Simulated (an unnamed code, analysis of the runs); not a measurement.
# From contact to tunnelling in a linear Bi chain, part 3 of 3

How fast does the current decay across a gap in a linear Bi chain?

unnamed code; DFT PBE, plane waves, PAW; relaxation of a chain's period (the session's first sound run).

So far, conductance of the junction (G₀): step 4 (transmission, stretch of the bond -0.2 Å) 2.92; step 8 (stretch of the bond 1.2 Å) 0.916; step 9 (stretch of the bond 1.8 Å) 0.290; step 11 (stretch of the bond 2.5 Å) 0.0671; step 12 (stretch of the bond 3.3 Å) 0.0121.

### 13. The open system, stretch of the bond 4.2 Å

The bond is now opened by 4.2 Å, the other bonds kept.

The cell differs from the one that the last finished run ended in (c 37.561 → 38.461 Å).

File input.yaml:

```yaml
crystal:
  lattice:
    - [7.5, 0.0, 0.0]
    - [0.0, 7.5, 0.0]
    - [0.0, 0.0, 38.4608874262]
  atoms:
    - { symbol: Bi, position: [0.5, 0.5, 0.0] }
    - { symbol: Bi, position: [0.5, 0.5, 0.074233179] }
    - { symbol: Bi, position: [0.5, 0.5, 0.148466359] }
    - { symbol: Bi, position: [0.5, 0.5, 0.222699538] }
    - { symbol: Bi, position: [0.5, 0.5, 0.296932717] }
    - { symbol: Bi, position: [0.5, 0.5, 0.371165896] }
    - { symbol: Bi, position: [0.5, 0.5, 0.554600924] }
    - { symbol: Bi, position: [0.5, 0.5, 0.628834104] }
    - { symbol: Bi, position: [0.5, 0.5, 0.703067283] }
    - { symbol: Bi, position: [0.5, 0.5, 0.777300462] }
    - { symbol: Bi, position: [0.5, 0.5, 0.851533641] }
    - { symbol: Bi, position: [0.5, 0.5, 0.925766821] }
kpoints:
  mp_grid: { grid: [1, 1, 4] }
scf:
  occupations: { method: fermi_dirac, width: 0.05 }
hamiltonian:
  xc: pbe
output:
  transmission:
    e_range: [-2, 2]
    de: 0.035
    kmesh: [1, 1]
    reduced_basis: true
    leads: [[11, 0]]
  dos: { projected: true, e_range: [-4, 3] }
  write_potential: true
  write_density: true
  volumetric_format: npy
```

The run is started by

```
$ dft run input.yaml --threads 4 --pin off --max-ram 8192MiB --backend cpu --events-out ev --progress --plain --runs-dir out
```

It took 39 s on 4 threads of Intel Xeon Platinum 8488C (Sapphire Rapids), shared host; peak memory 3.6 GiB; 2.4 min of CPU time.

The conductance is 0.00177 G₀, with 3 channels a spin open in the lead. The conductance is 0.15 times that of the last run that gave one. The lead's Hamiltonian steps by 1.7 meV, which the program lets pass, though it counts in the error estimate. The largest term of the program's error estimate is 6 %.

### 14. The series together

Times are for 4 threads of Intel Xeon Platinum 8488C (Sapphire Rapids), shared host. The series side by side:

```
no.  stretch of the bond (Å)  conductance at 300 K (G₀)  time  memory (GiB)
  1                     -0.2                      2.922  33 s           3.2
  2                      0.3                      2.782  33 s           3.3
  3                      0.7                      1.959  36 s           3.3
  4                      1.2                     0.9159  36 s           3.3
  5                      1.8                     0.2903  39 s           3.4
  6                      2.5                    0.06712  36 s           3.4
  7                      3.3                    0.01212  41 s           3.5
  8                      4.2                   0.001774  39 s           3.6
```

The runs together. The transmission by energy, zero at the Fermi level:

| energy (eV) | -0.2 | 0.3 | 1.2 | 1.8 | 3.3 | 4.2 |
| --- | --- | --- | --- | --- | --- | --- |
| -2.000 | 0.979 | 0.935 | 0.280 | 0.0703 | 0.00155 | 1.5e-4 |
| -1.790 | 0.980 | 0.940 | 0.305 | 0.0805 | 0.00193 | 2.0e-4 |
| -1.615 | 0.981 | 0.944 | 0.325 | 0.0893 | 0.00229 | 2.5e-4 |
| -1.405 | 2.21 | 1.68 | 0.376 | 0.104 | 0.00284 | 3.2e-4 |
| -1.195 | 2.63 | 2.19 | 0.446 | 0.125 | 0.00358 | 4.1e-4 |
| -0.985 | 2.75 | 2.44 | 0.530 | 0.148 | 0.00448 | 5.4e-4 |
| -0.810 | 2.79 | 2.52 | 0.587 | 0.168 | 0.00536 | 6.6e-4 |
| -0.600 | 2.82 | 2.57 | 0.641 | 0.193 | 0.00662 | 8.5e-4 |
| -0.390 | 2.87 | 2.66 | 0.719 | 0.222 | 0.00820 | 0.00110 |
| -0.215 | 2.90 | 2.73 | 0.812 | 0.253 | 0.00983 | 0.00137 |
| -0.005 | 2.92 | 2.78 | 0.916 | 0.290 | 0.0121 | 0.00176 |
| 0.100 | 2.92 | 2.79 | 0.945 | 0.304 | 0.0132 | 0.00199 |
| 0.135 | 2.92 | 2.79 | 0.950 | 0.307 | 0.0136 | 0.00207 |
| 0.205 | 2.92 | 2.79 | 0.954 | 0.313 | 0.0144 | 0.00223 |
| 0.415 | 2.91 | 2.77 | 0.939 | 0.325 | 0.0170 | 0.00280 |
| 0.590 | 2.90 | 2.75 | 0.925 | 0.334 | 0.0194 | 0.00340 |
| 0.800 | 2.89 | 2.73 | 0.927 | 0.350 | 0.0230 | 0.00431 |
| 1.010 | 2.89 | 2.73 | 0.940 | 0.368 | 0.0274 | 0.00552 |
| 1.185 | 2.88 | 2.71 | 0.936 | 0.380 | 0.0318 | 0.00682 |
| 1.360 | 2.87 | 2.67 | 0.903 | 0.384 | 0.0367 | 0.00847 |
| 1.395 | 2.86 | 2.66 | 0.892 | 0.384 | 0.0378 | 0.00886 |
| 1.605 | 2.80 | 2.53 | 0.810 | 0.379 | 0.0453 | 0.0117 |
| 1.815 | 2.49 | 2.05 | 0.679 | 0.361 | 0.0548 | 0.0157 |

### 15. Fit

This step: exponential fit of the tunnelling conductance (analysis of the runs above).

A straight line through the logarithm tests for exponential decay.

Table of conductance of the junction by stretch of one bond:

| stretch of one bond (Å) | conductance of the junction (G₀) |
| --- | --- |
| 1.800 | 0.290 |
| 2.500 | 0.0671 |
| 3.300 | 0.0121 |
| 4.200 | 0.00177 |

Least-squares line through the logarithm of the conductance of the junction (ln values against stretch of one bond). The fit:

```
 slope  intercept  r.m.s. residual  points
-2.126      2.601         0.008968       4
```

By hand, from the two widest gaps: β = ln(0.0121 / 0.00177) / 0.9 Å = 2.13 per Å. With G ∝ exp(−2κd), κ = 1.067 Å⁻¹, and a flat barrier of ħ²κ²/2m = 3.81 eV·Å² × κ² = 4.34 eV would give it.

### 16. A repeat with changed settings: output.transmission.reduced_basis = false

This step: DFT PBE, plane waves, PAW; transmission of a junction in a chain; changed: output.transmission.reduced_basis = false (unnamed code).

The atoms of the transmission run (1.2 Å) are kept and the input is varied, to see whether the result depends on it.

File input.yaml:

```yaml
crystal:
  lattice:
    - [7.5, 0.0, 0.0]
    - [0.0, 7.5, 0.0]
    - [0.0, 0.0, 35.4608874262]
  atoms:
    - { symbol: Bi, position: [0.5, 0.5, 0.0] }
    - { symbol: Bi, position: [0.5, 0.5, 0.080513325] }
    - { symbol: Bi, position: [0.5, 0.5, 0.16102665] }
    - { symbol: Bi, position: [0.5, 0.5, 0.241539975] }
    - { symbol: Bi, position: [0.5, 0.5, 0.3220533] }
    - { symbol: Bi, position: [0.5, 0.5, 0.402566625] }
    - { symbol: Bi, position: [0.5, 0.5, 0.51692005] }
    - { symbol: Bi, position: [0.5, 0.5, 0.597433375] }
    - { symbol: Bi, position: [0.5, 0.5, 0.6779467] }
    - { symbol: Bi, position: [0.5, 0.5, 0.758460025] }
    - { symbol: Bi, position: [0.5, 0.5, 0.83897335] }
    - { symbol: Bi, position: [0.5, 0.5, 0.919486675] }
kpoints:
  mp_grid: { grid: [1, 1, 4] }
scf:
  occupations: { method: fermi_dirac, width: 0.05 }
hamiltonian:
  xc: pbe
output:
  transmission:
    e_range: [-2, 2]
    de: 0.035
    kmesh: [1, 1]
    reduced_basis: false
    leads: [[11, 0]]
  dos: { projected: true, e_range: [-4, 3] }
  write_potential: true
  write_density: true
  volumetric_format: npy
```

It took 4.4 min on 4 threads; peak memory 3.3 GiB; 17 min of CPU time.

This step gave:

```yaml
energy_at_zero_smearing: -148743.8899 eV
transmission_at_the_energy_nearest_the_fermi_level_one_spin: 0.9159
step_of_the_lead_s_hamiltonian: 19.2 meV
conductance_of_the_junction: 0.9159 G₀
```

Table of transmission, one spin by energy, zero at the Fermi level:

```
energy (eV)  transmission, one spin
     -2.000                   0.280
     -1.895                   0.293
     -1.790                   0.305
     -1.685                   0.317
     -1.615                   0.325
     -1.510                   0.339
     -1.405                   0.376
     -1.300                   0.410
     -1.195                   0.446
     -1.090                   0.487
     -0.985                   0.530
     -0.915                   0.555
     -0.810                   0.587
     -0.705                   0.613
     -0.600                   0.641
     -0.495                   0.675
     -0.390                   0.719
     -0.285                   0.773
     -0.215                   0.812
     -0.110                   0.869
     -0.005                   0.916
      0.100                   0.945
      0.205                   0.954
      0.310                   0.950
      0.415                   0.939
      0.485                   0.932
      0.590                   0.925
      0.695                   0.924
      0.800                   0.927
      0.905                   0.934
      1.010                   0.940
      1.115                   0.941
      1.185                   0.936
      1.290                   0.920
      1.395                   0.892
      1.500                   0.855
      1.605                   0.810
      1.710                   0.756
      1.815                   0.679
      1.885                   0.591
```

It took 4.4 min against 36 s for the run it varies, and the conductance is 0.916 G₀ against 0.916 G₀.

The transmission at the energy nearest the Fermi level, one spin, channels at the energy nearest the Fermi level, one spin, step of the lead's Hamiltonian and conductance of the lead as this run defines it stay within 0.2 % plus 0.001 of the run it varies.

### 17. A repeat with changed settings

This step: DFT PBE, plane waves, PAW; transmission of a junction in a chain; changed: output.transmission.leads = [[0, 15]], scf.max_iter = 80 (unnamed code).

The input of the transmission run (1.2 Å) is made doubtful on purpose.

input.yaml: that of step 16 with these lines changed.

```diff
@@ -22,2 +22,3 @@
   occupations: { method: fermi_dirac, width: 0.05 }
+  max_iter: 80
 hamiltonian:
@@ -29,4 +30,4 @@
     kmesh: [1, 1]
-    reduced_basis: false
-    leads: [[11, 0]]
+    reduced_basis: true
+    leads: [[0, 15]]
   dos: { projected: true, e_range: [-4, 3] }
```

Elapsed: 0.06 s, on 4 threads; peak memory 0.12 GiB.

The program refused the input before any cycle.

The program's message: “Error: inconsistent input (output.transmission.leads, crystal): the lead [0, 15] names a site that the cell does not have: it has 12, counted from 0.”

The change that led to it: output.transmission.leads = [[0, 15]].

### 18. What came out

| Quantity | Value |
| --- | --- |
| conductance, bond stretched by -0.2 Å | 2.92 G₀ |
| conductance, bond stretched by 0.3 Å | 2.78 G₀ |
| conductance, bond stretched by 0.7 Å | 1.96 G₀ |
| conductance, bond stretched by 1.2 Å | 0.916 G₀ |
| conductance, bond stretched by 1.8 Å | 0.290 G₀ |
| conductance, bond stretched by 2.5 Å | 0.0671 G₀ |
| conductance, bond stretched by 3.3 Å | 0.0121 G₀ |
| conductance, bond stretched by 4.2 Å | 0.00177 G₀ |
| mean slope of −ln G over the 4 widest gaps | 2.13 per Å, one decade in 1.08 Å |

What this shows: The conductance falls from 2.92 G₀ to 0.00177 G₀ as the bond goes from -0.2 to 4.2 Å of stretch. If the last points tunnel through a flat barrier, the slope of 2.13 per Å, fitted over the 4 widest gaps, answers to an apparent barrier of 4.3 eV; this is no work function, since the chain's confinement and orbital character enter. The other bonds were kept at the relaxed length, so the jump to contact of a real chain is absent. Transport is coherent and elastic here: the atoms are frozen, so scattering by vibrations plays no part. Spin-orbit coupling is left out, which matters for the bands of heavy atoms. The lead's cell of one atom keeps the chain straight and evenly spaced; a zigzag or dimerised form may lie lower.

[Logs are printed without paths, hosts, clocks, repeated set-up lines and the standing remarks that a program may print on its own settings, such as how far it seeks lower states.]

[Hosts, paths, dates, database ids (printed as entryN), source tags and the programs' standing remarks are cut or masked in the printed files.]
